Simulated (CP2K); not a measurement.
# Inner-shell spectrum of borylethylene

Wanted: line positions and strengths at the C K and B K edges of borylethylene.

Main program and level: CP2K 2026.2; linear-response TDDFT with core-valence separation, all-electron GAPW.

Report form: the programs' logs are mostly left out.

### Step 1. The starting structure

Bond lengths: B1–C2 1.567 Å, C2–C3 1.335 Å, B1–H4 1.181 Å, B1–H5 1.182 Å, C2–H6 1.085 Å, C3–H7 1.087 Å, C3–H8 1.085 Å. Angles: B1–C2–C3 121.5°, B1–C2–H6 118.8°, C3–C2–H6 119.7°, C2–B1–H4 119.8°, C2–B1–H5 120.7°, H4–B1–H5 119.5°, C2–C3–H7 121.4°, C2–C3–H8 119.9°, H7–C3–H8 118.7°.

### Step 2. Relaxing the start structure

The start structure is a rough guess, built from the bonding pattern.

Contents of run.inp:

```
&GLOBAL
  PROJECT mol
  RUN_TYPE GEO_OPT
  PRINT_LEVEL LOW
  PREFERRED_DIAG_LIBRARY SCALAPACK
&END GLOBAL
&MOTION
  &GEO_OPT
    OPTIMIZER BFGS
    MAX_ITER 60
    MAX_FORCE 6.0E-4
    MAX_DR 6.0E-3
    RMS_DR 3.0E-3
  &END GEO_OPT
&END MOTION
&FORCE_EVAL
  &DFT
    BASIS_SET_FILE_NAME BASIS_MOLOPT_UZH
    POTENTIAL_FILE_NAME POTENTIAL_UZH
    CHARGE 0
    &MGRID
      CUTOFF 320
      REL_CUTOFF 40
    &END MGRID
    &SCF
      EPS_SCF 1.0E-6
      MAX_SCF 60
    &END SCF
    &XC
      &XC_FUNCTIONAL PBE
      &END XC_FUNCTIONAL
    &END XC
  &END DFT
  &SUBSYS
    &CELL
      ABC 12 12 12
      PERIODIC XYZ
    &END CELL
    &TOPOLOGY
      &CENTER_COORDINATES
      &END CENTER_COORDINATES
    &END TOPOLOGY
    &COORD
      B     1.297800    0.042800    0.094500
      C    -0.168200   -0.508900    0.070500
      C    -1.212300    0.294400   -0.143200
      H     2.199900   -0.695200    0.286300
      H     1.512400    1.192400   -0.077600
      H    -0.330700   -1.569700    0.232100
      H    -1.082100    1.360400   -0.308200
      H    -2.216800   -0.116200   -0.154300
    &END COORD
    &KIND B
      BASIS_SET TZV2P-MOLOPT-PBE-GTH-q3
      POTENTIAL GTH-PBE-q3
    &END KIND
    &KIND C
      BASIS_SET TZV2P-MOLOPT-PBE-GTH-q4
      POTENTIAL GTH-PBE-q4
    &END KIND
    &KIND H
      BASIS_SET TZV2P-MOLOPT-PBE-GTH-q1
      POTENTIAL GTH-PBE-q1
    &END KIND
  &END SUBSYS
&END FORCE_EVAL
```

The run is started by

```
OMP_NUM_THREADS=2 cp2k.psmp -i run.inp -o run.out
```

It took 2.6 min on 2 threads of AMD EPYC 7B13 (Zen 3), shared host; peak memory 0.98 GiB.

The optimisation converged. Bond lengths (Å): B1–C2 1.536, C2–C3 1.352, B–H 1.199 to 1.200, C–H 1.093 to 1.095.

### Step 3. C K edge, PBEh(45%), aug-cc-pVDZ

One atom of each bonding pattern is excited: C2 (bonded to B, C and H) and C3 (bonded to C and 2 H).

Contents of run.inp:

```
&GLOBAL
  PROJECT mol
  RUN_TYPE ENERGY
  PRINT_LEVEL LOW
  PREFERRED_DIAG_LIBRARY SCALAPACK
&END GLOBAL
&FORCE_EVAL
  &DFT
    BASIS_SET_FILE_NAME EMSL_BASIS_SETS
    POTENTIAL_FILE_NAME POTENTIAL
    AUTO_BASIS RI_XAS MEDIUM
    CHARGE 0
    &MGRID
      CUTOFF 300
      REL_CUTOFF 50
      NGRIDS 5
    &END MGRID
    &QS
      METHOD GAPW
    &END QS
    &POISSON
      PERIODIC NONE
      PSOLVER WAVELET
    &END POISSON
    &SCF
      SCF_GUESS ATOMIC
      EPS_SCF 1.0E-07
      MAX_SCF 60
    &END SCF
    &XC
      &XC_FUNCTIONAL
        &HYB_GGA_XC_PBEH
          _BETA 0.45
        &END HYB_GGA_XC_PBEH
      &END XC_FUNCTIONAL
      &HF
        FRACTION 0.45
        &MEMORY
          MAX_MEMORY 4800
        &END MEMORY
      &END HF
    &END XC
    &XAS_TDP
      &DONOR_STATES
        DEFINE_EXCITED BY_INDEX
        ATOM_LIST 2 3
        STATE_TYPES 1s 1s
        N_SEARCH 3
        LOCALIZE
      &END DONOR_STATES
      TAMM_DANCOFF T
      N_EXCITED 30
      GRID C 150 200
      &KERNEL
        RI_REGION 3
        &XC_FUNCTIONAL
          &HYB_GGA_XC_PBEH
            _BETA 0.45
          &END HYB_GGA_XC_PBEH
        &END XC_FUNCTIONAL
        &EXACT_EXCHANGE
          FRACTION 0.45
        &END EXACT_EXCHANGE
      &END KERNEL
    &END XAS_TDP
    &LOCALIZE
    &END LOCALIZE
  &END DFT
  &SUBSYS
    &CELL
      ABC 13 13 13
      PERIODIC NONE
    &END CELL
    &TOPOLOGY
      &CENTER_COORDINATES
      &END CENTER_COORDINATES
    &END TOPOLOGY
    &COORD
      B     1.289571    0.026267    0.096199
      C    -0.143882   -0.526016    0.075362
      C    -1.201720    0.287226   -0.141085
      H     2.237595   -0.682312    0.286942
      H     1.458192    1.201068   -0.083553
      H    -0.350715   -1.589864    0.233522
      H    -1.055525    1.357617   -0.305216
      H    -2.233517   -0.073988   -0.162170
    &END COORD
    &KIND B
      BASIS_SET aug-cc-pVDZ
      POTENTIAL ALL
    &END KIND
    &KIND C
      BASIS_SET aug-cc-pVDZ
      POTENTIAL ALL
    &END KIND
    &KIND H
      BASIS_SET aug-cc-pVDZ
      POTENTIAL ALL
    &END KIND
  &END SUBSYS
&END FORCE_EVAL
```

It took 62 s on 2 threads; peak memory 1.3 GiB.

114 basis functions. The leading line of an atom is its first one with 35 % of the strongest within 2.5 eV of its lowest line over the strength cut. The first lines with a strength over 0.0015, states within 0.01 eV together:

```tsv
atom	energy (eV)	states	strength, one atom
C2 (bonded to B, C and H)	279.89	1	0.0264
	282.60	1	0.0313
	283.85	1	0.0101
	284.66	1	0.0017
	285.77	1	0.0025
	285.89	1	0.0032
	286.48	1	0.0060
C3 (bonded to C and 2 H)	279.95	1	0.0549
	284.71	1	0.0076
	285.25	1	0.0181
	286.00	1	0.0029
	286.45	1	0.0088
	286.61	1	0.0016
	287.05	1	0.0034
```

On this uncorrected scale the thresholds (GW2X ionisation energy less its shift, from the run below) lie at C2 285.7 and C3 286.7 eV; lines above them are discretised continuum.

Broadened with Gaussians of full width 0.5 eV, alike atoms added (oscillator strength per eV; rows of zeros left out):

```tsv
E (eV)	sum	C2	C3
279.25	0.001	0.001	0.000
279.50	0.020	0.009	0.011
279.75	0.105	0.040	0.065
280.00	0.143	0.043	0.100
280.25	0.051	0.012	0.039
280.50	0.005	0.001	0.004
282.00	0.001	0.001	0.000
282.25	0.015	0.015	0.000
282.50	0.052	0.052	0.000
282.75	0.046	0.046	0.000
283.00	0.010	0.010	0.000
283.25	0.001	0.001	0.000
283.50	0.005	0.005	0.000
283.75	0.017	0.017	0.000
284.00	0.015	0.015	0.000
284.25	0.005	0.004	0.001
284.50	0.012	0.003	0.009
284.75	0.019	0.003	0.016
285.00	0.025	0.001	0.023
285.25	0.037	0.001	0.036
285.50	0.023	0.005	0.018
285.75	0.015	0.010	0.005
286.00	0.017	0.009	0.007
286.25	0.026	0.011	0.014
286.50	0.041	0.021	0.020
286.75	0.031	0.018	0.013
287.00	0.021	0.010	0.011
287.25	0.024	0.006	0.018
287.50	0.038	0.005	0.033
287.75	0.031	0.007	0.024
288.00	0.020	0.011	0.009
288.25	0.022	0.016	0.006
288.50	0.025	0.017	0.008
288.75	0.023	0.015	0.008
289.00	0.016	0.013	0.002
289.25	0.007	0.005	0.002
289.50	0.007	0.003	0.004
289.75	0.008	0.004	0.004
290.00	0.008	0.003	0.005
290.25	0.013	0.004	0.009
290.50	0.012	0.004	0.008
290.75	0.006	0.004	0.002
291.00	0.010	0.009	0.001
291.25	0.032	0.024	0.008
291.50	0.039	0.018	0.021
291.75	0.021	0.005	0.016
292.00	0.025	0.018	0.008
292.25	0.044	0.040	0.005
```

### Step 4. GW2X correction, C K edge

Changed: GW2X switched on. The orbitals of the earlier run with this functional and basis are copied in, so most of the SCF is skipped.

run.inp, as its differences from that of step 3:

```diff
@@ -25,3 +25,3 @@
     &SCF
-      SCF_GUESS ATOMIC
+      SCF_GUESS RESTART
       EPS_SCF 1.0E-07
@@ -64,2 +64,4 @@
       &END KERNEL
+      &GW2X
+      &END GW2X
     &END XAS_TDP
```

It took 19 s on 2 threads; peak memory 1.3 GiB.

The closing ENERGY line (-103.294 Ha) differs from the SCF total energy (-103.908 Ha); it is printed after the GW2X step and isn't used here.

Against PBEh(45%) in aug-cc-pVDZ, the leading lines move by +6.13 eV (C2, to 286.02) and +6.14 eV (C3, to 286.09).

```tsv
atom	GW2X shift (eV)	core ionisation energy (eV)	leading line (eV)	term value (eV)
C2	6.13	291.82	286.02	5.80
C3	6.14	292.84	286.09	6.75
```

### Step 5. B K edge, PBEh(45%), aug-cc-pVDZ

One atom of each bonding pattern is excited: B1 (bonded to C and 2 H).

run.inp, as its differences from that of step 4:

```diff
@@ -45,4 +45,4 @@
         DEFINE_EXCITED BY_INDEX
-        ATOM_LIST 2 3
-        STATE_TYPES 1s 1s
+        ATOM_LIST 1
+        STATE_TYPES 1s
         N_SEARCH 3
@@ -52,3 +52,3 @@
       N_EXCITED 30
-      GRID C 150 200
+      GRID B 150 200
       &KERNEL
@@ -64,4 +64,2 @@
       &END KERNEL
-      &GW2X
-      &END GW2X
     &END XAS_TDP
```

The job ended after 14 s (2 threads; peak memory 1.3 GiB).

114 basis functions. The leading line of an atom is its first one with 35 % of the strongest within 2.5 eV of its lowest line over the strength cut. The first lines with a strength over 0.0015, states within 0.01 eV together:

```tsv
atom	energy (eV)	states	strength, one atom
B1 (bonded to C and 2 H)	183.58	1	0.0686
	188.75	1	0.0050
	189.16	1	0.0042
	189.51	1	0.0099
	189.78	1	0.0019
	190.12	1	0.0083
	190.31	1	0.0033
```

On this uncorrected scale the thresholds (GW2X ionisation energy less its shift, from the run below) lie at B1 190.7 eV; lines above them are discretised continuum.

Broadened with Gaussians of full width 0.5 eV, alike atoms added (oscillator strength per eV; rows of zeros left out):

```tsv
E (eV)	sum
183.00	0.003
183.25	0.038
183.50	0.119
183.75	0.094
184.00	0.019
184.25	0.001
188.25	0.001
188.50	0.005
188.75	0.011
189.00	0.012
189.25	0.016
189.50	0.022
189.75	0.017
190.00	0.019
190.25	0.022
190.50	0.017
190.75	0.011
191.00	0.013
191.25	0.026
191.50	0.018
191.75	0.008
192.00	0.011
192.25	0.010
192.50	0.006
192.75	0.007
193.00	0.011
193.25	0.017
193.50	0.012
193.75	0.005
194.00	0.008
194.25	0.009
194.50	0.014
194.75	0.030
195.00	0.033
195.25	0.022
195.50	0.008
195.75	0.003
196.00	0.023
196.25	0.082
196.50	0.093
196.75	0.032
197.00	0.004
197.25	0.002
197.50	0.001
```

### Step 6. GW2X correction, B K edge

Changed: GW2X switched on. The orbitals of the earlier run with this functional and basis are copied in, so most of the SCF is skipped.

run.inp, as its differences from that of step 5:

```diff
@@ -64,2 +64,4 @@
       &END KERNEL
+      &GW2X
+      &END GW2X
     &END XAS_TDP
```

Wall time 16 s (2 threads); peak memory 1.3 GiB.

The closing ENERGY line (-103.294 Ha) differs from the SCF total energy (-103.908 Ha); it is printed after the GW2X step and isn't used here.

Against PBEh(45%) in aug-cc-pVDZ, the leading line moves by +7.28 eV, to 190.86 eV.

```tsv
atom	GW2X shift (eV)	core ionisation energy (eV)	leading line (eV)	term value (eV)
B1	7.28	197.94	190.86	7.08
```

### Step 7. Another functional, C K edge

Changed: functional from PBEh(45%) to BHandHLYP.

run.inp, as its differences from that of step 3:

```diff
@@ -31,8 +31,7 @@
       &XC_FUNCTIONAL
-        &HYB_GGA_XC_PBEH
-          _BETA 0.45
-        &END HYB_GGA_XC_PBEH
+        &HYB_GGA_XC_BHANDHLYP
+        &END HYB_GGA_XC_BHANDHLYP
       &END XC_FUNCTIONAL
       &HF
-        FRACTION 0.45
+        FRACTION 0.5
         &MEMORY
@@ -56,8 +55,7 @@
         &XC_FUNCTIONAL
-          &HYB_GGA_XC_PBEH
-            _BETA 0.45
-          &END HYB_GGA_XC_PBEH
+          &HYB_GGA_XC_BHANDHLYP
+          &END HYB_GGA_XC_BHANDHLYP
         &END XC_FUNCTIONAL
         &EXACT_EXCHANGE
-          FRACTION 0.45
+          FRACTION 0.5
         &END EXACT_EXCHANGE
```

The job ended after 60 s (2 threads; peak memory 1.3 GiB; 95 s of CPU time).

Against PBEh(45%) in aug-cc-pVDZ, the leading lines move by +2.32 eV (C2, to 282.21) and +2.10 eV (C3, to 282.05); the strength of C2's goes from 0.0264 to 0.0373. The next line of C2 over the strength cut lies 2.88 eV higher, against 2.71.

### Step 8. Another functional, B K edge

Changed: functional from PBEh(45%) to PBE0.

run.inp, as its differences from that of step 5:

```diff
@@ -25,3 +25,3 @@
     &SCF
-      SCF_GUESS RESTART
+      SCF_GUESS ATOMIC
       EPS_SCF 1.0E-07
@@ -32,3 +32,2 @@
         &HYB_GGA_XC_PBEH
-          _BETA 0.45
         &END HYB_GGA_XC_PBEH
@@ -36,3 +35,3 @@
       &HF
-        FRACTION 0.45
+        FRACTION 0.25
         &MEMORY
@@ -57,3 +56,2 @@
           &HYB_GGA_XC_PBEH
-            _BETA 0.45
           &END HYB_GGA_XC_PBEH
@@ -61,3 +59,3 @@
         &EXACT_EXCHANGE
-          FRACTION 0.45
+          FRACTION 0.25
         &END EXACT_EXCHANGE
```

Elapsed: 56 s, on 2 threads; peak memory 1.3 GiB; 88 s of CPU time.

Against PBEh(45%) in aug-cc-pVDZ, the leading line moves by -3.93 eV, to 179.65 eV; the strength of B1's goes from 0.0686 to 0.0508. The next line of B1 over the strength cut lies 3.76 eV higher, against 5.17.

### Step 9. Another basis, C K edge

Changed: basis from aug-cc-pVDZ to 6-31G*.

run.inp, as its differences from that of step 3:

```diff
@@ -88,3 +88,3 @@
     &KIND B
-      BASIS_SET aug-cc-pVDZ
+      BASIS_SET 6-31G*
       POTENTIAL ALL
@@ -92,3 +92,3 @@
     &KIND C
-      BASIS_SET aug-cc-pVDZ
+      BASIS_SET 6-31G*
       POTENTIAL ALL
@@ -96,3 +96,3 @@
     &KIND H
-      BASIS_SET aug-cc-pVDZ
+      BASIS_SET 6-31G*
       POTENTIAL ALL
```

Run time: 45 s. Hardware: 2 threads; peak memory 1.1 GiB; 68 s of CPU time.

Against PBEh(45%) in aug-cc-pVDZ, the leading lines move by -0.02 eV (C2, to 279.87) and -0.06 eV (C3, to 279.89); the strength of C2's goes from 0.0264 to 0.0251. The next line of C2 over the strength cut lies 2.96 eV higher, against 2.71.

```tsv
atom	energy (eV)	states	strength, one atom
C2 (bonded to B, C and H)	279.87	1	0.0251
	282.83	1	0.0338
	285.26	1	0.0261
	287.11	1	0.0059
C3 (bonded to C and 2 H)	279.89	1	0.0542
	285.69	1	0.0035
	286.16	1	0.0250
	286.45	1	0.0354
```

### Step 10. GW2X on another functional, B K edge

Changed: functional from PBEh(45%) to PBE0 and GW2X switched on. The orbitals of the earlier run with this functional and basis are copied in, so most of the SCF is skipped.

run.inp, as its differences from that of step 5:

```diff
@@ -32,3 +32,2 @@
         &HYB_GGA_XC_PBEH
-          _BETA 0.45
         &END HYB_GGA_XC_PBEH
@@ -36,3 +35,3 @@
       &HF
-        FRACTION 0.45
+        FRACTION 0.25
         &MEMORY
@@ -57,3 +56,2 @@
           &HYB_GGA_XC_PBEH
-            _BETA 0.45
           &END HYB_GGA_XC_PBEH
@@ -61,5 +59,7 @@
         &EXACT_EXCHANGE
-          FRACTION 0.45
+          FRACTION 0.25
         &END EXACT_EXCHANGE
       &END KERNEL
+      &GW2X
+      &END GW2X
     &END XAS_TDP
```

Run time: 15 s. Hardware: 2 threads; peak memory 1.3 GiB.

The closing ENERGY line (-103.289 Ha) differs from the SCF total energy (-103.888 Ha); it is printed after the GW2X step and isn't used here.

Against PBEh(45%) in aug-cc-pVDZ, the leading line moves by +9.15 eV, to 192.73 eV. The next line of B1 over the strength cut lies 3.76 eV higher, against 5.17.

```tsv
atom	GW2X shift (eV)	core ionisation energy (eV)	leading line (eV)	term value (eV)
B1	13.09	197.71	192.73	4.98
```

### Step 11. The C K edge level by level

```tsv
level	exact exchange (%)	C2 (eV)	C3 (eV)
PBEh(45%)	45	279.89	279.95
BHandHLYP	50	282.21	282.05
PBEh(45%) + GW2X	45	286.02	286.09
```

Leading lines.

### Step 12. The B K edge level by level

```tsv
level	exact exchange (%)	B1 (eV)
PBE0	25	179.65
PBEh(45%)	45	183.58
PBE0 + GW2X	25	192.73
PBEh(45%) + GW2X	45	190.86
```

Leading lines.

### Step 13. What came out

```json
{"C 1s ionisation energy, PBEh(45%) + GW2X": "C2 291.82 and C3 292.84 eV", "B 1s ionisation energy, PBEh(45%) + GW2X": "B1 197.94 eV", "C K edge, leading lines, PBEh(45%) + GW2X": "C2 286.02 eV and C3 286.09 eV", "B K edge, leading lines, PBEh(45%) + GW2X": "B1 190.86 eV"}
```

**Reading.** At the C K edge the leading line of C2 moves from 279.9 eV (PBEh(45%)) to 282.2 eV (BHandHLYP); with GW2X it lies at 286.0 eV (PBEh(45%)). At PBEh(45%) + GW2X the leading lines run from C2 (bonded to B, C and H) to C3 (bonded to C and 2 H) over 0.07 eV. With GW2X the ionisation energy of B1 follows the functional less (197.71 and 197.94 eV) than the term value does (4.98 and 7.08 eV). At the B K edge the leading line of B1 moves from 179.7 eV (PBE0) to 183.6 eV (PBEh(45%)); with GW2X it lies at 192.7 eV (PBE0) and 190.9 eV (PBEh(45%)). Lines are vertical, at one geometry, with no vibrational structure. GW2X ionisation energies and lines can be off by 1 to 2 eV either way, and a good line position may hide errors that cancel. These values hold no scalar relativity, about 0.1 eV for C 1s. Rydberg lines, and the discretised continuum above threshold, depend on the basis and the box.

[Logs are printed without paths, hosts, clocks, repeated set-up lines and the standing remarks that a program may print on its own settings, such as how far it seeks lower states.]

[Hosts, paths, dates, database ids (printed as entryN), source tags and the programs' standing remarks are cut or masked in the printed files.]
